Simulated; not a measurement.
# Simulated STM of Au(111)-(2x1)-Sb, fcc site, part 2 of 4

What would an STM show on Au(111)-(2x1)-Sb, fcc site at several biases?

Plane-wave DFT, LDA, built-in PAW (the session's first sound run).

So far, work function, upper face (eV): step 2 (relaxation) 4.26.

**3. Images and spectra**

This step: plane-wave DFT, LDA, built-in PAW; Tersoff-Hamann images.

In the Tersoff-Hamann model the current follows the density of the states between the Fermi level and the bias, at the tip's place. That density is a faint tail, so the mesh is dense, empty bands are added and converged tightly, and narrow windows give the spectrum.

Input file input.yaml:

```yaml
crystal:
  lattice:
    - [5.7699913345, 0.0, 0.0]
    - [1.4424978336, 2.4984795376, 0.0]
    - [0.0, 0.0, 26.3230030982]
  atoms:
    - { symbol: Au, position: [0.0, 0.0, 0.3229114842] }
    - { symbol: Au, position: [0.5, 0.0, 0.3229114842] }
    - { symbol: Au, position: [0.16666667, 0.33333333, 0.4123993398] }
    - { symbol: Au, position: [0.66666667, 0.33333333, 0.4123993398] }
    - { symbol: Au, position: [0.3322650448, 0.6693660678, 0.4994536615] }
    - { symbol: Au, position: [0.8343620526, 0.667029519, 0.5008068692] }
    - { symbol: Au, position: [-0.0107037821, 0.0133332641, 0.5905898456] }
    - { symbol: Au, position: [0.5097648619, -0.0069224819, 0.5875587714] }
    - { symbol: Sb, position: [0.2114519686, 0.2911590494, 0.6712684718] }
kpoints:
  mp_grid: { grid: [12, 24, 1] }
hamiltonian:
  xc: lda
scf:
  occupations: { method: fermi_dirac, width: 0.05 }
  convergence: { dr2_threshold: 1.0e-09 }
  n_extra_bands: 20
efield:
  axis: 3
  dipole_correction: true
  ramp_position: 0.97
  ramp_width: 0.06
output:
  band_densities:
    - { e_range: [-0.1, 0] }
    - { e_range: [-0.5, 0] }
    - { e_range: [-1.0, 0] }
    - { e_range: [0, 0.1] }
    - { e_range: [0, 0.5] }
    - { e_range: [0, 1.0] }
    - { e_range: [-2.0, -1.8] }
    - { e_range: [-1.8, -1.6] }
    - { e_range: [-1.6, -1.4] }
    - { e_range: [-1.4, -1.2] }
    - { e_range: [-1.2, -1.0] }
    - { e_range: [-1.0, -0.8] }
    - { e_range: [-0.8, -0.6] }
    - { e_range: [-0.6, -0.4] }
    - { e_range: [-0.4, -0.2] }
    - { e_range: [-0.2, 0.0] }
    - { e_range: [0.0, 0.2] }
    - { e_range: [0.2, 0.4] }
    - { e_range: [0.4, 0.6] }
    - { e_range: [0.6, 0.8] }
    - { e_range: [0.8, 1.0] }
    - { e_range: [1.0, 1.2] }
    - { e_range: [1.2, 1.4] }
    - { e_range: [1.4, 1.6] }
    - { e_range: [1.6, 1.8] }
    - { e_range: [1.8, 2.0] }
  band_residual_tolerance: 0.0001
  dos: { projected: true, e_range: [-5, 4] }
  write_potential: true
  write_density: true
  volumetric_format: npy
```

The run is started by

```
$ dft run input.yaml --threads 4 --pin off --max-ram 6144MiB --backend cpu --events-out ev --progress --plain --runs-dir out
```

Numbers of over 12 decimals in the logs are rounded to 6 here.

Output:

```text
[...]
Crystal: 9 atoms, lattice volume = 379.478 Å³
Basis set: ecut = 420 eV, 7447 PW (Γ)
Bands: 104, of which v1, the nominal top of the filled ones, is band 84 counted from 1 (83 counted from 0)
Symmetry: 1 space group operations
[...]
k-points: 146 of 288 (time reversal used)
[...]
SCF iter   1: F=—  HF=-109253.697852 eV  |F-HF|=—  |Δ(HF+E_count)|=         —  Δρ=5.90e-3  dr2=1.45e0  ethr=1.77e-3  p=0.036 e·Å  D=1.72e-2 V/Å  ΔV_dip=-0.45 eV  dr2_dipole=8.57e-1  V_vac-E_F(+/−)=4.50/4.95 eV  ⟨swp⟩=8.1  Hψ=67409  notcnv=0  defer=1065
[...]
SCF iter  10: F=-109253.637304 eV  HF=-109253.637304 eV  |F-HF|=1.27e-9  |Δ(HF+E_count)|=   9.85e-9  Δρ=3.05e-7  dr2=3.23e-10  ethr=1.00e-12  p=0.100 e·Å  D=4.75e-2 V/Å  ΔV_dip=-1.25 eV  dr2_dipole=8.46e-12  V_vac-E_F(+/−)=4.29/5.54 eV  ⟨swp⟩=21.5  Hψ=75576  notcnv=0
SCF 1 converged in 10 iterations: F = -109253.637304 eV  dr2 = 3.23e-10
[...]
SCF converged after 10 iterations
Free energy (F): -109253.637304 eV
[...]
Internal energy: -109253.612237 eV  (E = F + TS)
E sigma→0 (E₀):  -109253.624771 eV
Entropy (-TS):   -0.025068 eV (-2.785 meV/atom)
Fermi energy:    5.269778 eV
Dipole field:    D = 0.047517 V/Å  (p = 0.099649 e·Å, saw-weighted, corrected)
Work function:   Φ+ = 4.2919 eV   Φ− = 5.5426 eV
[...]
--- Band table (eV; the first three rows and the last of 146) ---
  k-point 0: bands = [... 80 lower, 3.5223, 3.8306, 4.1220, 4.6285, 5.1652, 5.7586, 6.2246, 6.5951, ... 16 higher]
  k-point 1: bands = [... 80 lower, 3.4663, 3.7115, 4.1680, 4.7499, 5.2226, 5.7108, 6.2620, 6.9619, ... 16 higher]
  k-point 2: bands = [... 80 lower, 3.5325, 3.6501, 4.1999, 4.9658, 5.3736, 5.7400, 6.5914, 7.5448, ... 16 higher]
  k-point 145: bands = [... 80 lower, 5.0795, 5.4580, 5.7344, 6.1635, 6.8351, 7.0202, 8.1586, 8.7215, ... 16 higher]
--- Band densities, each state counted as filled ---
  window                                       electrons  max residual (eV)  cut levels
  e_range: [-0.1, 0]                            0.250000             2.7e-6           0
  e_range: [-0.5, 0]                            1.513889             2.8e-6           0
  e_range: [-1, 0]                              3.215278             2.8e-6           0
  e_range: [0, 0.1]                             0.312500             1.1e-5           0
  e_range: [0, 0.5]                             1.604167             4.9e-5           0
  e_range: [0, 1]                               3.125000             4.9e-5           0
  e_range: [-2, -1.8]                           2.923611             2.8e-6           0
  e_range: [-1.8, -1.6]                         1.875000             2.8e-6           0
  e_range: [-1.6, -1.4]                         0.840278             2.0e-6           0
  e_range: [-1.4, -1.2]                         0.694444             2.6e-6           0
  e_range: [-1.2, -1]                           0.590278             2.7e-6           0
  e_range: [-1, -0.8]                           0.555556             2.6e-6           0
  e_range: [-0.8, -0.6]                         0.756944             2.8e-6           0
  e_range: [-0.6, -0.4]                         0.652778             2.5e-6           0
  e_range: [-0.4, -0.2]                         0.708333             2.5e-6           0
  e_range: [-0.2, 0]                            0.541667             2.8e-6           0
  e_range: [0, 0.2]                             0.666667             4.6e-5           0
  e_range: [0.2, 0.4]                           0.687500             4.9e-5           0
  e_range: [0.4, 0.6]                           0.562500             3.3e-5           0
  e_range: [0.6, 0.8]                           0.631944             3.5e-5           0
  e_range: [0.8, 1]                             0.576389             3.4e-5           0
  e_range: [1, 1.2]                             0.611111             3.5e-5           0
  e_range: [1.2, 1.4]                           0.729167             3.5e-5           0
  e_range: [1.4, 1.6]                           0.437500             3.5e-5           0
  e_range: [1.6, 1.8]                           0.618056             3.2e-5           0
  e_range: [1.8, 2]                             0.319444             2.8e-5           0
```

It took 7.7 min on 4 threads of Arm Neoverse N1, shared host; peak memory 5.3 GiB.

The column dr2 measures how far the density is from self-consistency, as an energy; F and HF (Harris–Foulkes) agree once it is small.

Numbers from this step:

| Quantity | Value |
| --- | --- |
| energy at zero smearing | -109253.6248 eV |
| work function, upper face | 4.292 eV |
| work function, lower face | 5.543 eV |
| dipole along the normal | 0.09965 e·Å |
| decay constant at -0.1 V | 1.192 Å⁻¹ |
| decay constant at -0.5 V | 1.244 Å⁻¹ |
| decay constant at -1 V | 1.242 Å⁻¹ |
| decay constant at +0.1 V | 1.131 Å⁻¹ |
| decay constant at +0.5 V | 1.152 Å⁻¹ |
| decay constant at +1 V | 1.118 Å⁻¹ |
| step between the vacuum levels | -1.251 eV |

Tip height over the top atom over a1 and a2. Constant current at the density 1.036e-05 e/Å^3, sample bias +0.1 V.

Ten even steps from '0' (3.08 Å) to '9' (3.72 Å):
```
78899988764311112356
78899988754321112456
78899987654311113456
78899887654311123456
78999887654211123457
88999887654211113467
88999987653210113467
89999987653210013467
89999987653210013467
89999987653200012457
89999987653200012457
89999988653200012457
89999998653200002357
89999998754200002356
78999998754210002356
78999998754210002356
78999998764210002356
78999998764310012356
78999998764310012356
78899988764311012356
```
Columns: a1 from 0 to 0.95; rows upwards: a2 from 0 to 0.95.

Tip height over the top atom over a1 and a2. Constant current at the density 4.378e-05 e/Å^3, sample bias +0.5 V.

Ten even steps from '0' (3.14 Å) to '9' (3.71 Å):
```
67788888765321112345
67788887764321112345
67788887654321123456
77888877654321123456
78888877654321123456
78888877654321123457
88888877654211123467
88998877653211113467
89999887653210012467
89999987653210012457
89999987653210012457
89999987654210002357
89999988654210001356
78999998754210001346
78999998764210001246
78999998764310001245
68899998764310001245
67899998765321001245
67889988765321011245
67888988765321112345
```
Columns: a1 from 0 to 0.95; rows upwards: a2 from 0 to 0.95.

Tip height over the top atom over a1 and a2. Constant current at the density 8.718e-05 e/Å^3, sample bias +1 V.

Ten even steps from '0' (3.21 Å) to '9' (3.68 Å):
```
56788888765321112345
66778887765321112345
67778887765321122345
67778877654321123456
77888877654321123456
78888877654321123456
78888877654321123467
88998877654311113467
89999887654211012467
89999887654210012457
89999987654210002357
89999987654210001356
79999988754210001346
78999998754310001246
78999998764310000245
68999998764320000235
67899998765321000234
67899998765321001234
57889988765321011234
56788888765321111234
```
Columns: a1 from 0 to 0.95; rows upwards: a2 from 0 to 0.95.

Tip height over the top atom over a1 and a2. Constant current at the density 4.939e-05 e/Å^3, sample bias -1 V.

Values in Å, 12 rows by 16 columns, each cell a mean:
```
3.53 3.57 3.60 3.62 3.62 3.61 3.58 3.53 3.45 3.36 3.29 3.24 3.25 3.31 3.39 3.46
3.54 3.58 3.60 3.61 3.61 3.59 3.56 3.51 3.44 3.36 3.29 3.25 3.27 3.33 3.41 3.48
3.56 3.59 3.61 3.61 3.60 3.58 3.54 3.50 3.42 3.35 3.28 3.24 3.27 3.34 3.42 3.49
3.58 3.61 3.63 3.62 3.60 3.57 3.53 3.48 3.40 3.33 3.27 3.24 3.27 3.35 3.43 3.51
3.59 3.63 3.64 3.64 3.61 3.58 3.53 3.47 3.39 3.31 3.25 3.22 3.26 3.34 3.43 3.52
3.60 3.64 3.66 3.66 3.63 3.59 3.54 3.47 3.38 3.30 3.23 3.20 3.24 3.33 3.43 3.52
3.60 3.65 3.67 3.68 3.65 3.61 3.55 3.48 3.38 3.29 3.22 3.19 3.22 3.31 3.41 3.51
3.59 3.64 3.67 3.68 3.67 3.63 3.57 3.50 3.39 3.30 3.22 3.18 3.21 3.29 3.40 3.49
3.57 3.63 3.67 3.69 3.68 3.64 3.59 3.52 3.41 3.31 3.22 3.18 3.20 3.28 3.38 3.47
3.55 3.61 3.65 3.68 3.67 3.65 3.60 3.53 3.43 3.33 3.24 3.19 3.20 3.27 3.36 3.46
3.53 3.59 3.63 3.66 3.66 3.64 3.60 3.54 3.44 3.35 3.26 3.20 3.22 3.28 3.36 3.45
3.52 3.58 3.62 3.64 3.65 3.63 3.59 3.54 3.45 3.36 3.27 3.22 3.23 3.29 3.37 3.45
```
Columns: a1 from 0 to 0.95; rows upwards: a2 from 0 to 0.95.

Density over a1 and a2. Constant height 3.5 Å over the top atom, sample bias -1 V.

Values in units of 1e-5 e/Å³, 12 rows by 16 columns, each cell a mean:
```
5.3 5.9 6.4 6.7 6.8 6.6 6.1 5.3 4.4 3.6 3.1 2.8 2.9 3.2 3.8 4.5
5.5 6.0 6.3 6.5 6.5 6.2 5.8 5.1 4.3 3.6 3.1 2.8 2.9 3.3 4.0 4.7
5.7 6.2 6.5 6.5 6.3 6.0 5.5 4.9 4.1 3.5 3.0 2.8 3.0 3.4 4.1 4.9
6.0 6.6 6.8 6.8 6.4 5.9 5.3 4.7 3.9 3.4 2.9 2.8 3.0 3.5 4.2 5.1
6.3 6.9 7.2 7.1 6.6 6.0 5.3 4.6 3.8 3.2 2.8 2.7 2.9 3.4 4.2 5.2
6.4 7.2 7.6 7.5 7.0 6.2 5.4 4.6 3.7 3.1 2.8 2.6 2.8 3.4 4.2 5.2
6.3 7.3 7.8 7.9 7.4 6.6 5.7 4.7 3.8 3.1 2.7 2.5 2.7 3.2 4.0 5.1
6.2 7.2 7.9 8.1 7.7 6.9 5.9 4.9 3.9 3.2 2.7 2.5 2.7 3.1 3.9 4.9
5.9 6.9 7.7 8.1 7.9 7.2 6.2 5.1 4.0 3.2 2.7 2.5 2.6 3.0 3.7 4.7
5.6 6.6 7.4 7.8 7.8 7.3 6.4 5.4 4.2 3.4 2.8 2.5 2.6 3.0 3.6 4.5
5.4 6.2 7.0 7.5 7.6 7.2 6.4 5.5 4.3 3.5 2.9 2.6 2.7 3.0 3.6 4.4
5.2 6.0 6.6 7.1 7.2 6.9 6.3 5.5 4.4 3.6 3.0 2.7 2.8 3.1 3.7 4.4
```
Columns: a1 from 0 to 0.95; rows upwards: a2 from 0 to 0.95.

Local density of states 4 A over the top atom against energy, zero at the Fermi level; values in e/(Å³ eV):

```tsv
energy (eV)	mean over the cell	over Sb (atom 9)	over Au (atom 7)
-1.90	4.0e-6	6.7e-6	4.4e-6
-1.70	9.4e-6	1.5e-5	9.5e-6
-1.50	6.6e-6	1.0e-5	6.5e-6
-1.30	1.0e-5	1.6e-5	1.0e-5
-1.10	8.6e-6	1.3e-5	9.5e-6
-0.90	1.3e-5	1.8e-5	1.5e-5
-0.70	1.7e-5	2.4e-5	1.8e-5
-0.50	1.4e-5	2.2e-5	1.4e-5
-0.30	1.5e-5	2.3e-5	1.5e-5
-0.10	1.2e-5	1.9e-5	1.3e-5
-0.05	1.5e-5	2.2e-5	1.6e-5
0.05	3.4e-5	5.3e-5	3.9e-5
0.10	3.3e-5	5.1e-5	3.7e-5
0.30	2.8e-5	4.1e-5	2.6e-5
0.50	1.7e-5	2.7e-5	1.8e-5
0.70	3.1e-5	4.2e-5	3.0e-5
0.90	3.3e-5	4.0e-5	3.2e-5
1.10	5.3e-5	8.0e-5	5.5e-5
1.30	4.9e-5	6.1e-5	5.3e-5
1.50	4.6e-5	6.2e-5	4.9e-5
1.70	7.3e-5	1.0e-4	7.3e-5
1.90	6.4e-5	7.0e-5	6.6e-5
```

States from -0.5 to 0 eV. Planar mean of the window's density against height over the top atom:

```tsv
height over the top atom (Å)	planar mean of the window's density (e/Å³)
1.50	0.00266
1.75	0.00154
2.00	8.7e-4
2.25	4.8e-4
2.50	2.6e-4
2.75	1.4e-4
3.00	7.7e-5
3.25	4.1e-5
3.50	2.2e-5
3.75	1.2e-5
4.00	6.4e-6
4.25	3.4e-6
4.50	1.8e-6
4.75	9.9e-7
5.00	5.3e-7
5.25	2.9e-7
5.50	1.6e-7
5.75	8.4e-8
6.00	4.6e-8
6.25	2.5e-8
6.50	1.3e-8
6.75	7.4e-9
7.00	4.0e-9
```

Projected DOS per atom over height of the atomic layer and energy from the Fermi level. Layers: Au2 Au2 Au2 Au2 Sb from below.

Ten even steps from '_' (0.13 states/eV) to '@' (2.89 states/eV), each cell a mean:
```
__________
________..
________..
__________
________..
__________
________..
________::
________::
________::
________::
________::
________..
::....__..
@@@@##::..
%%##++--..
@@==++==__
%%==%%**..
%%++++##..
@@++==**..
%%%%##@@..
++####@@..
```
Columns: height of the atomic layer (Å) from 8.5 to 17.7; rows upwards: energy from the Fermi level (eV) from -4.97 to 3.92.

Band density in the ca plane at fractional y = 0.291, with atoms of Au and Sb within 0.2 Å of it.

Ten steps, logarithmic in the rise over the least value, from '0' (0.00 × 1e-2 Å⁻³) to '9' (1.19 × 1e-2 Å⁻³), each cell a mean:
```
65334554444456554555544556654321000000000000
76445555543344444566654344443211000000000000
65446787554333334556543222222110000000000000
55457797664333333344332212221100000000000000
44358898865433322222322222221100000000000000
43346898765444333223332333322110000000000000
33335787654455433333333444432210000000000000
54334565544565543444434566543210000000000000
75333444444455443466535677654321000000000000
75334666443333433456546777665321000000000000
54345787543334443344446666555431000000000000
33346798743334443222235468656532100000000000
22356798643344443322235557676532100000000000
33346798533455544333335677886532100000000000
33345676444555554443335678876431000000000000
```
Columns run along c (16.0 Å, from fractional 0.33 to 0.93 of the cell), rows up along a (5.8 Å). Atoms in or near the plane, at fractional coordinates: Au at (0.41, 0.17), Au at (0.41, 0.67), Sb at (0.67, 0.21).

Band density in the ca plane at fractional y = 0.291, with atoms of Au and Sb within 0.2 Å of it.

Values in units of 1e-2 Å⁻³, 8 rows by 16 columns, each cell a mean:
```
1.1 0.3 0.5 0.4 0.9 0.8 1.5 1.6 0.6 0.8 0.3 0.0 0.0 0.0 0.0 0.0
0.6 0.7 1.6 0.6 0.6 0.6 0.8 1.0 0.2 0.2 0.1 0.0 0.0 0.0 0.0 0.0
0.4 1.6 3.8 1.2 0.4 0.4 0.4 0.4 0.2 0.1 0.1 0.0 0.0 0.0 0.0 0.0
0.7 0.6 1.4 0.6 0.6 0.4 0.9 1.1 0.5 0.5 0.2 0.0 0.0 0.0 0.0 0.0
1.0 0.3 0.4 0.3 0.9 0.5 1.4 1.3 1.5 1.9 0.6 0.1 0.0 0.0 0.0 0.0
0.5 0.5 1.5 0.5 0.6 0.4 0.6 0.8 1.7 1.8 1.1 0.1 0.0 0.0 0.0 0.0
0.4 1.1 3.1 0.7 0.4 0.3 0.3 0.5 1.1 1.9 1.3 0.1 0.0 0.0 0.0 0.0
0.7 0.6 1.3 0.4 0.6 0.5 0.7 0.8 1.4 2.2 0.9 0.1 0.0 0.0 0.0 0.0
```
Columns run along c (16.0 Å, from fractional 0.33 to 0.93 of the cell), rows up along a (5.8 Å). Atoms in or near the plane, at fractional coordinates: Au at (0.41, 0.17), Au at (0.41, 0.67), Sb at (0.67, 0.21).

Band density in the ca plane at fractional y = 0.291, with atoms of Au and Sb within 0.2 Å of it.

Ten steps, logarithmic in the rise over the least value, from '0' (0.00 Å⁻³) to '9' (0.12 Å⁻³), each cell a mean:
```
76434444444566655678755566654321000000000000
76434554444566555678764444443211000000000000
65345676544455545567754333322110000000000000
54357898754444444455543222221100000000000000
44358999864444444444433222221100000000000000
54357898864444444455543333322110000000000000
55445677654455444567654444443210000000000000
75434555444566544678755666654321000000000000
75433444434566544688656777765421000000000000
65434565444556544577656787776532100000000000
54445687644455443455557767676532100000000000
44456798754444433334457678667542100000000000
44457898754444443334456667677542100000000000
54446787544444444455556777776532100000000000
65435665444555555566655778776431000000000000
```
Columns run along c (16.0 Å, from fractional 0.33 to 0.93 of the cell), rows up along a (5.8 Å). Atoms in or near the plane, at fractional coordinates: Au at (0.41, 0.17), Au at (0.41, 0.67), Sb at (0.67, 0.21).

By hand: a state at energy E under a flat barrier decays with κ = 0.512 √(barrier in eV) Å⁻¹. For the window at +0.1 V the mean barrier is 4.29 − (+0.05) = 4.24 eV, so κ = 1.06 Å⁻¹ for states at the zone centre; the fit gives 1.13 Å⁻¹. It is larger, as for states with momentum along the surface, which decay faster.

Over the biases and setpoints the corrugation runs from 0.46 to 0.65 Å.

(Part 2 of 4 ends here.)

[Logs are printed without paths, hosts, clocks, repeated set-up lines and the standing remarks that a program may print on its own settings, such as how far it seeks lower states.]

[Hosts, paths, dates, database ids (printed as entryN), source tags and the programs' standing remarks are cut or masked in the printed files.]
